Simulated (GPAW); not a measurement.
# Geometry or basis: what sets the conductance of ethane-1,2-diamine between two Au chains, part 2 of 3

How well does ethane-1,2-diamine between two Au chains conduct once its atoms have relaxed, and how much do cheaper levels lose?

GPAW 26.7.0; GPAW LCAO, PAW setups; relaxation of the junction within the symmetry of its start, lead ends held (the session's first sound run).

So far, transmission at the Fermi level (one spin): step 3 (double-zeta polarised basis) 0.00906.

## Step 4: Single-zeta polarised basis

Level of this step: GPAW LCAO, PAW setups; Landauer transmission from Green's functions with principal layers (ASE), zero bias (GPAW).

One radial function a shell plus polarisation makes the matrices smaller; the question is what that costs.

run.py

```python
import json
import numpy as np
from ase import Atoms
from ase.transport.calculators import TransportCalculator
from gpaw import GPAW, FermiDirac
from gpaw.lcao.tools import get_lcao_hamiltonian
from scipy.linalg import eigh

# The junction with lead layers at both ends, along the third cell vector
device = Atoms(
    ['Au', 'Au', 'Au', 'Au', 'Au', 'Au', 'N', 'H', 'H', 'H', 'H', 'C', 'C', 'H', 'H', 'H', 'H', 'N', 'Au', 'Au', 'Au', 'Au', 'Au', 'Au'],
    positions=[
        [4.52998, 4.50000, 1.30000],
        [4.52998, 4.50000, 3.90000],
        [4.52998, 4.50000, 6.50000],
        [4.52998, 4.50000, 9.10000],
        [4.52998, 4.50000, 11.70000],
        [3.78083, 4.50000, 14.15960],
        [3.43257, 4.50000, 16.37295],
        [2.84758, 5.32807, 16.59690],
        [2.84759, 3.67192, 16.59691],
        [5.25803, 5.39662, 16.91232],
        [5.25804, 3.60339, 16.91233],
        [4.66292, 4.50001, 17.20618],
        [4.39705, 4.50002, 18.72315],
        [3.80196, 5.39664, 19.01700],
        [3.80193, 3.60341, 19.01701],
        [6.21238, 3.67193, 19.33242],
        [6.21239, 5.32808, 19.33244],
        [5.62741, 4.50001, 19.55638],
        [5.27913, 4.50000, 21.76973],
        [4.52998, 4.50000, 24.22933],
        [4.52998, 4.50000, 26.82933],
        [4.52998, 4.50000, 29.42933],
        [4.52998, 4.50000, 32.02933],
        [4.52998, 4.50000, 34.62933]],
    cell=[[9.05997, 0.0, 0.0], [0.0, 9.0, 0.0], [0.0, 0.0, 35.92933]],
    pbc=True)

# One principal layer of the lead: the first 3 atoms of the device
lead = Atoms(
    ['Au', 'Au', 'Au'],
    positions=[
        [4.52998, 4.50000, 1.30000],
        [4.52998, 4.50000, 3.90000],
        [4.52998, 4.50000, 6.50000]],
    cell=[[9.05997, 0.0, 0.0], [0.0, 9.0, 0.0], [0.0, 0.0, 7.8]],
    pbc=True)

settings = dict(mode='lcao', basis='szp(dzp)', xc='PBE', h=0.18,
                occupations=FermiDirac(0.1), maxiter=250,
                mixer=dict(beta=0.1, nmaxold=8, weight=100.0),
                convergence=dict(density=0.0001))
energies = np.arange(-2, 2 + 1e-9, 0.025)
eta = 0.0001
n1, n2 = 1, 1
# k and -k transmit alike, so half of the mesh across the current serves
mesh = [(i, j) for i in range(n1) for j in range(n2) if (i, j) <= (-i % n1, -j % n2)]
weights = np.array([1 if (i, j) == (-i % n1, -j % n2) else 2 for i, j in mesh]) / (n1 * n2)


def ground_state(atoms, size, txt):
    atoms.calc = GPAW(kpts={'size': size, 'gamma': True}, symmetry={'tolerance': 1e-3}, txt=txt, **settings)
    atoms.get_potential_energy()
    return atoms.calc.get_fermi_level()


def blocks(atoms, fermi, points, nz, cells):
    """H - E_F S and S between cell 0 and the cells above it, at each point across the current."""
    kz = np.arange(nz) / nz
    calc = atoms.calc.fixed_density(kpts=[(*k, z) for k in points for z in kz], symmetry='off', txt=None)
    H, S = get_lcao_hamiltonian(calc)
    H = (H - fermi * S).reshape(len(H), len(points), nz, *S.shape[1:])
    S = S.reshape(H.shape[1:])
    phases = [np.exp(-2j * np.pi * kz * R) / nz for R in cells]
    return [(np.einsum('skzij,z->ksij', H, p), np.einsum('kzij,z->kij', S, p)) for p in phases]


def pair(a, b):
    return np.block([[a, b], [b.T.conj(), a]])


def count_channels(h, s, cells, nk=240):
    """Half the number of times that the lead's bands cross each energy, unfolded to its shortest repeat."""
    b = len(h) // cells
    bands = []
    for k in (np.arange(nk + 1) + 0.5) / nk:
        hk, sk = h[:b, :b].copy(), s[:b, :b].copy()
        for R in range(1, cells):
            phase, block = np.exp(2j * np.pi * k * R), slice(R * b, (R + 1) * b)
            hk += h[:b, block] * phase + (h[:b, block] * phase).T.conj()
            sk += s[:b, block] * phase + (s[:b, block] * phase).T.conj()
        w, u = eigh(sk)
        x = u[:, w > 1e-5] / w[w > 1e-5]**0.5  # drop near-dependent combinations
        bands.append(np.r_[eigh(x.T.conj() @ hk @ x, eigvals_only=True), [1e9] * (w <= 1e-5).sum()])
    below = np.array(bands)[:, :, None] < energies
    return (below[1:] != below[:-1]).sum((0, 1)) / 2


fermi_lead = ground_state(lead, (1, 1, 15), 'lead.txt')
fermi_device = ground_state(device, (1, 1, 2), 'device.txt')
T, channels, eigen, tail, misfit, shifts = [], [], [], 0.0, 0.0, []
for first in range(0, len(mesh), 192):
    points = [(i / n1, j / n2) for i, j in mesh[first:first + 192]]
    (H0k, S0k), (H1k, S1k), (H2k, _) = blocks(lead, fermi_lead, points, 5, range(3))
    [(Hk, Sk)] = blocks(device, fermi_device, points, 2, [0])
    tail = max(tail, abs(H2k).max())
    for H0, S0, H1, S1, H, S in zip(H0k, S0k, H1k, S1k, Hk, Sk):
        n = len(S0)
        # Shift the lead onto the potential of the device's first layer
        shift = ((H[:, 0, 0] - H0[:, 0, 0]) / S0[0, 0]).real.mean()
        shifts.append(shift)
        misfit = max(misfit, abs(H[:, :n, :n] - H0 - shift * S0).max())
        Tk, Ck, Ek = [], [], []
        for s in range(len(H)):
            t = s % len(H0)  # a lead without moments serves both spins
            h1, s1 = pair(H0[t] + shift * S0, H1[t] + shift * S1), pair(S0, S1)
            leads = dict(h1=h1, s1=s1, energies=energies, eta=eta, eta1=eta, eta2=eta)
            calc = TransportCalculator(h=H[s], s=S, eigenchannels=3, **leads)
            Tk.append(calc.get_transmission())
            Ek.append(np.sort(calc.eigenchannels_ne, axis=0)[::-1])
            Ck.append(count_channels(h1, s1, 6))
        T.append(Tk)
        channels.append(Ck)
        eigen.append(Ek)
T, channels = np.array(T), np.array(channels)
mean, open_channels = np.einsum('kse,k->se', T, weights), np.einsum('kse,k->se', channels, weights)

print(f'basis functions: device {len(S)}, principal layer {n}')
print(f'Fermi level: lead {fermi_lead:.4f} eV, device {fermi_device:.4f} eV; lead shifted by {np.mean(shifts):.4f} eV')
print(f'largest coupling past the next layer {tail:.2e} eV, largest misfit of the first layer {misfit:.3f} eV')
print('  E-E_F (eV)   ' + 'T (one spin)  channels')
for e, t, c in zip(energies, mean.T, open_channels.T):
    print(f'{e:10.3f}  ', *[f'{x:11.4e}' for x in t], *[f'{x:9.4f}' for x in c])

kT = 8.617333e-5 * 300
fine = np.linspace(energies[0], energies[-1], 4001)
both = np.exp(np.interp(fine, energies, np.log(np.maximum(mean.sum(0) * 2 / len(mean), 1e-30))))
fermi = lambda mu: 1 / (1 + np.exp(np.clip((fine - mu) / kT, -200, 200)))
slope = fermi(0) * (1 - fermi(0)) / kT
G = np.trapezoid(both * slope, fine) / 2
seebeck = -np.trapezoid(both * slope * fine, fine) / (2 * G * 300) * 1e6
print(f'conductance at 300 K: {G:.5g} G0 a cell; thermopower {seebeck:.4g} uV/K')
bias = [0.1, 0.2, 0.5, 1.0, 1.5, 2.0]
current = [38.74 * np.trapezoid(both * (fermi(V / 2) - fermi(-V / 2)), fine) for V in bias]
for V, I in zip(bias, current):
    print(f'current from the zero-bias T(E) at {V} V: {I:.5g} uA')
zero = abs(energies).argmin()
json.dump(dict(energies=energies.tolist(), T=mean.tolist(), channels=open_channels.tolist(), G=G, seebeck=seebeck,
               bias=bias, current=current, tail=tail, misfit=misfit, shift=np.mean(shifts), n_device=len(S), n_lead=n,
               fermi=[fermi_lead, fermi_device], energy=device.get_potential_energy(),
               moments=device.get_magnetic_moments().tolist(), mesh=mesh, weights=weights.tolist(),
               T_k=T[:, :, zero].tolist(), eigen=np.array(eigen[0]).tolist()), open('result.json', 'w'))
```

Started as:

```console
$ OMP_NUM_THREADS=1 OPENBLAS_NUM_THREADS=1 python run.py
```

What it wrote:

```text
basis functions: device 176, principal layer 27
Fermi level: lead -4.4924 eV, device -3.6509 eV; lead shifted by -0.0085 eV
largest coupling past the next layer 2.47e-07 eV, largest misfit of the first layer 0.041 eV
  E-E_F (eV)   T (one spin)  [channel counts left out]
    -2.000    5.8806e-02
    -1.975    5.8894e-02
    -1.950    5.9002e-02
    -1.925    5.9150e-02
    -1.900    5.9360e-02
    -1.875    5.9659e-02
    -1.850    6.0080e-02
    -1.825    6.0664e-02
    -1.800    6.1458e-02
    -1.775    6.2521e-02
    -1.750    6.3930e-02
    -1.725    6.5787e-02
    -1.700    6.8255e-02
    -1.675    7.1697e-02
    -1.650    7.7603e-02
    -1.625    1.0265e-01
[...]
1.825    4.1330e-02
     1.850    4.2324e-02
     1.875    4.3355e-02
     1.900    4.4427e-02
     1.925    4.5542e-02
     1.950    4.6700e-02
     1.975    4.7906e-02
     2.000    4.9160e-02
conductance at 300 K: 0.0091697 G0 a cell; thermopower -23 uV/K
current from the zero-bias T(E) at 0.1 V: 0.070475 uA
current from the zero-bias T(E) at 0.2 V: 0.13874 uA
current from the zero-bias T(E) at 0.5 V: 0.35592 uA
current from the zero-bias T(E) at 1.0 V: 0.80076 uA
current from the zero-bias T(E) at 1.5 V: 1.3179 uA
current from the zero-bias T(E) at 2.0 V: 1.9928 uA
```

Run time: 60 s. Hardware: 1 thread of Arm Neoverse V1, shared host; peak memory 1.6 GiB.

Numbers from this step:

```yaml
conductance: 0.009170 G₀
largest_coupling_past_the_next_principal_layer: 2.47e-7 eV
largest_misfit_of_the_first_principal_layer: 0.04069 eV
shift_that_aligns_the_lead: -0.008458 eV
basis_functions_of_the_junction: 176
basis_functions_of_a_principal_layer: 27
transmission_at_the_fermi_level_one_spin: 0.009415
```

One spin. The transmission, zone mean by energy, zero at the Fermi level:

```
energy (eV)  transmission, zone mean
     -2.000                   0.0588
     -1.800                   0.0615
     -1.600                    0.215
     -1.400                   0.0163
     -1.225                   0.0440
     -1.200                   0.0351
     -1.000                   0.0166
     -0.800                   0.0114
     -0.600                  0.00885
     -0.400                  0.00850
     -0.200                  0.00629
      0.000                  0.00941
      0.200                   0.0129
      0.400                   0.0152
      0.600                   0.0174
      0.800                   0.0177
      1.000                   0.0221
      1.200                   0.0251
      1.400                   0.0289
      1.600                   0.0339
      1.800                   0.0404
      2.000                   0.0492
```

Not self-consistent under bias; the bias window is split evenly. Current through one cell, from the zero-bias transmission against bias:

```
bias (V)  current through one cell, from the zero-bias transmission (μA)
   0.100                                                          0.0705
   0.200                                                           0.139
   0.500                                                           0.356
   1.000                                                           0.801
   1.500                                                            1.32
   2.000                                                            1.99
```

Table of transmission of the three most open eigenchannels by energy, zero at the Fermi level:

```
energy (eV)  channel 1  channel 2  channel 3
     -2.000     0.0585     2.7e-4     1.2e-6
     -1.900     0.0591     2.4e-4     5.1e-6
     -1.800     0.0612     2.2e-4     2.2e-5
     -1.700     0.0679     2.0e-4     1.7e-4
     -1.600      0.179     0.0362     1.8e-4
     -1.500     0.0278     1.5e-4     4.4e-5
     -1.400     0.0161     1.7e-4     1.8e-5
     -1.300     0.0269     1.4e-4     9.1e-6
     -1.200     0.0347     2.4e-4     1.4e-4
     -1.100     0.0253     6.7e-4     1.3e-4
     -1.000     0.0158     5.9e-4     2.1e-4
     -0.900     0.0159     4.3e-4     1.3e-4
     -0.800     0.0109     3.3e-4     1.3e-4
     -0.700    0.00925     2.4e-4     7.8e-5
     -0.600    0.00860     1.8e-4     6.3e-5
     -0.500    0.00849     1.2e-4     4.9e-5
     -0.400    0.00838     8.4e-5     3.6e-5
     -0.300    0.00751     4.2e-5     2.9e-5
     -0.200    0.00628     1.8e-5     2.0e-8
     -0.100    0.00477     9.6e-6     4.9e-9
      0.000    0.00941          0          0
      0.100     0.0114          0          0
      0.200     0.0129          0          0
      0.300     0.0141          0          0
      0.400     0.0152          0          0
      0.500     0.0163          0          0
      0.600     0.0174          0          0
      0.700     0.0185          0          0
      0.800     0.0177          0          0
      0.900     0.0208          0          0
      1.000     0.0221          0          0
      1.100     0.0236          0          0
      1.200     0.0251          0          0
      1.300     0.0269          0          0
      1.400     0.0289          0          0
      1.500     0.0312          0          0
      1.600     0.0339          0          0
      1.700     0.0369          0          0
      1.800     0.0404          0          0
      1.900     0.0444          0          0
      2.000     0.0492          0          0
```

The conductance, 0.00917 G₀, lies 2.7 % above that of the dzp run.

## Step 5: GPAW, sz: basis = "sz(dzp)"

One function for each valence shell of the setup, as for a first survey of a large system.

Changes to run.py since step 4:

```diff
@@ -49,3 +49,3 @@
 
-settings = dict(mode='lcao', basis='szp(dzp)', xc='PBE', h=0.18,
+settings = dict(mode='lcao', basis='sz(dzp)', xc='PBE', h=0.18,
                 occupations=FermiDirac(0.1), maxiter=250,
```

What it wrote:

```text
basis functions: device 96, principal layer 18
Fermi level: lead -4.4340 eV, device -3.5257 eV; lead shifted by -0.0039 eV
largest coupling past the next layer 2.47e-07 eV, largest misfit of the first layer 0.033 eV
  E-E_F (eV)   T (one spin)  [channel counts left out]
    -2.000    5.1999e-02
    -1.975    5.2715e-02
    -1.950    5.3528e-02
[...]
1.975    5.3358e-02
     2.000    5.5084e-02
conductance at 300 K: 0.0068679 G0 a cell; thermopower -23.96 uV/K
current from the zero-bias T(E) at 0.1 V: 0.052855 uA
current from the zero-bias T(E) at 0.2 V: 0.10448 uA
current from the zero-bias T(E) at 0.5 V: 0.27191 uA
current from the zero-bias T(E) at 1.0 V: 0.62272 uA
current from the zero-bias T(E) at 1.5 V: 1.0425 uA
current from the zero-bias T(E) at 2.0 V: 1.6274 uA
```

Run time: 46 s. Hardware: 1 thread; peak memory 1.6 GiB.

Numbers from this step:

```yaml
conductance: 0.006868 G₀
largest_misfit_of_the_first_principal_layer: 0.03337 eV
shift_that_aligns_the_lead: -0.003919 eV
basis_functions_of_the_junction: 96
basis_functions_of_a_principal_layer: 18
transmission_at_the_fermi_level_one_spin: 0.007032
```

The conductance, 0.00687 G₀, lies 23 % below that of the dzp run.

## Step 6: LDA in the dzp basis: xc = "LDA"

Back in the dzp basis, the functional changes from PBE to LDA, to set the spread between functionals beside that between bases.

Changes to run.py since step 5:

```diff
@@ -49,3 +49,3 @@
 
-settings = dict(mode='lcao', basis='sz(dzp)', xc='PBE', h=0.18,
+settings = dict(mode='lcao', basis='dzp', xc='LDA', h=0.18,
                 occupations=FermiDirac(0.1), maxiter=250,
```

What it wrote:

```text
basis functions: device 272, principal layer 45
Fermi level: lead -5.0178 eV, device -4.1846 eV; lead shifted by -0.0085 eV
largest coupling past the next layer 2.28e-07 eV, largest misfit of the first layer 0.039 eV
  E-E_F (eV)   T (one spin)  [channel counts left out]
    -2.000    1.1289e-01
    -1.975    1.1471e-01
    -1.950    1.1729e-01
[...]
1.975    3.0226e-02
     2.000    3.1011e-02
conductance at 300 K: 0.0086185 G0 a cell; thermopower -15.11 uV/K
current from the zero-bias T(E) at 0.1 V: 0.066251 uA
current from the zero-bias T(E) at 0.2 V: 0.13002 uA
current from the zero-bias T(E) at 0.5 V: 0.32619 uA
current from the zero-bias T(E) at 1.0 V: 0.71789 uA
current from the zero-bias T(E) at 1.5 V: 1.1833 uA
current from the zero-bias T(E) at 2.0 V: 1.745 uA
```

The job ended after 57 s (1 thread; peak memory 1.7 GiB).

Numbers from this step:

| Quantity | Value |
| --- | --- |
| conductance | 0.008618 G₀ |
| largest coupling past the next principal layer | 2.28e-7 eV |
| largest misfit of the first principal layer | 0.03928 eV |
| shift that aligns the lead | -0.008481 eV |
| basis functions of the junction | 272 |
| basis functions of a principal layer | 45 |
| transmission at the Fermi level (one spin) | 0.008809 |

The conductance, 0.00862 G₀, lies 3.5 % below that of the dzp run.

## Step 7: Without the relaxation: geometry = "as built"

The dzp basis with PBE on the structure as first built shows what the relaxation was worth.

Changes to run.py since step 6:

```diff
@@ -17,16 +17,16 @@
         [4.52998, 4.50000, 11.70000],
-        [3.78083, 4.50000, 14.15960],
-        [3.43257, 4.50000, 16.37295],
-        [2.84758, 5.32807, 16.59690],
-        [2.84759, 3.67192, 16.59691],
-        [5.25803, 5.39662, 16.91232],
-        [5.25804, 3.60339, 16.91233],
-        [4.66292, 4.50001, 17.20618],
-        [4.39705, 4.50002, 18.72315],
-        [3.80196, 5.39664, 19.01700],
-        [3.80193, 3.60341, 19.01701],
-        [6.21238, 3.67193, 19.33242],
-        [6.21239, 5.32808, 19.33244],
-        [5.62741, 4.50001, 19.55638],
-        [5.27913, 4.50000, 21.76973],
+        [4.52998, 4.50000, 14.30000],
+        [3.85714, 4.50000, 16.19404],
+        [3.25000, 5.31360, 16.29214],
+        [3.25001, 3.68639, 16.29215],
+        [5.49148, 5.38160, 17.14772],
+        [5.49149, 3.61841, 17.14773],
+        [4.85119, 4.50001, 17.26503],
+        [4.20878, 4.50002, 18.66430],
+        [3.56851, 5.38162, 18.78160],
+        [3.56848, 3.61843, 18.78161],
+        [5.80996, 3.68640, 19.63718],
+        [5.80997, 5.31361, 19.63720],
+        [5.20284, 4.50001, 19.73529],
+        [4.52998, 4.50000, 21.62933],
         [4.52998, 4.50000, 24.22933],
@@ -49,3 +49,3 @@
 
-settings = dict(mode='lcao', basis='dzp', xc='LDA', h=0.18,
+settings = dict(mode='lcao', basis='dzp', xc='PBE', h=0.18,
                 occupations=FermiDirac(0.1), maxiter=250,
```

What it wrote:

```text
basis functions: device 272, principal layer 45
Fermi level: lead -4.6539 eV, device -3.7162 eV; lead shifted by -0.0093 eV
largest coupling past the next layer 2.46e-07 eV, largest misfit of the first layer 0.043 eV
  E-E_F (eV)   T (one spin)  [channel counts left out]
    -2.000    2.3484e-02
    -1.975    2.3705e-02
    -1.950    2.4156e-02
[...]
1.975    2.3535e-02
     2.000    2.4050e-02
conductance at 300 K: 0.03946 G0 a cell; thermopower 13.62 uV/K
current from the zero-bias T(E) at 0.1 V: 0.30729 uA
current from the zero-bias T(E) at 0.2 V: 0.62375 uA
current from the zero-bias T(E) at 0.5 V: 1.5783 uA
current from the zero-bias T(E) at 1.0 V: 2.9231 uA
current from the zero-bias T(E) at 1.5 V: 4.1449 uA
current from the zero-bias T(E) at 2.0 V: 5.362 uA
```

Run time: 66 s. Hardware: 1 thread; peak memory 1.7 GiB.

This step gave:

- conductance: 0.03946 G₀
- largest coupling past the next principal layer: 2.46e-7 eV
- largest misfit of the first principal layer: 0.04280 eV
- shift that aligns the lead: -0.009324 eV
- transmission at the Fermi level (one spin): 0.03897

One spin. Table of transmission, zone mean by energy, zero at the Fermi level:

energy (eV), transmission, zone mean and a bar from the least value:
```
   -2.000     0.0235 ####
   -1.900     0.0254 ######
   -1.800     0.0282 ########
   -1.700     0.0307 ##########
   -1.600     0.0329 ###########
   -1.500     0.0351 #############
   -1.400     0.0377 ###############
   -1.300     0.0415 ##################
   -1.200     0.0509 #########################
   -1.175     0.0578 ##############################
   -1.100     0.0463 #####################
   -1.000     0.0417 ##################
   -0.925     0.0458 #####################
   -0.900     0.0433 ###################
   -0.800     0.0442 ####################
   -0.700     0.0433 ###################
   -0.600     0.0409 #################
   -0.500     0.0402 #################
   -0.400     0.0432 ###################
   -0.300     0.0468 ######################
   -0.200     0.0516 #########################
   -0.125     0.0578 ##############################
   -0.100     0.0497 ########################
    0.000     0.0390 ################
    0.100     0.0337 ############
    0.200     0.0299 #########
    0.300     0.0270 #######
    0.400     0.0247 #####
    0.500     0.0229 ####
    0.600     0.0215 ###
    0.700     0.0204 ##
    0.800     0.0192 #
    0.900     0.0189 #
    1.000     0.0184 
    1.100     0.0180 
    1.200     0.0179 
    1.300     0.0179 
    1.400     0.0180 
    1.500     0.0184 
    1.600     0.0189 #
    1.700     0.0197 #
    1.800     0.0208 ##
    1.900     0.0222 ###
    2.000     0.0241 #####
```

The conductance, 0.0395 G₀, lies 342 % above that of the dzp run.

## Step 8: Cost and result by level

Times are for 1 thread of Arm Neoverse V1, shared host. The series side by side:

```
no.      run  conductance (G₀)  time  memory (GiB)
  1      dzp          0.008927  67 s           1.7
  2      szp          0.009170  60 s           1.6
  3       sz          0.006868  46 s           1.6
  4  dzp LDA          0.008618  57 s           1.7
  5  asbuilt           0.03946  66 s           1.7
```

(Continued in part 3 of 3.)

[Logs are printed without paths, hosts, clocks, repeated set-up lines and the standing remarks that a program may print on its own settings, such as how far it seeks lower states.]

[Hosts, paths, dates, database ids (printed as entryN), source tags and the programs' standing remarks are cut or masked in the printed files.]
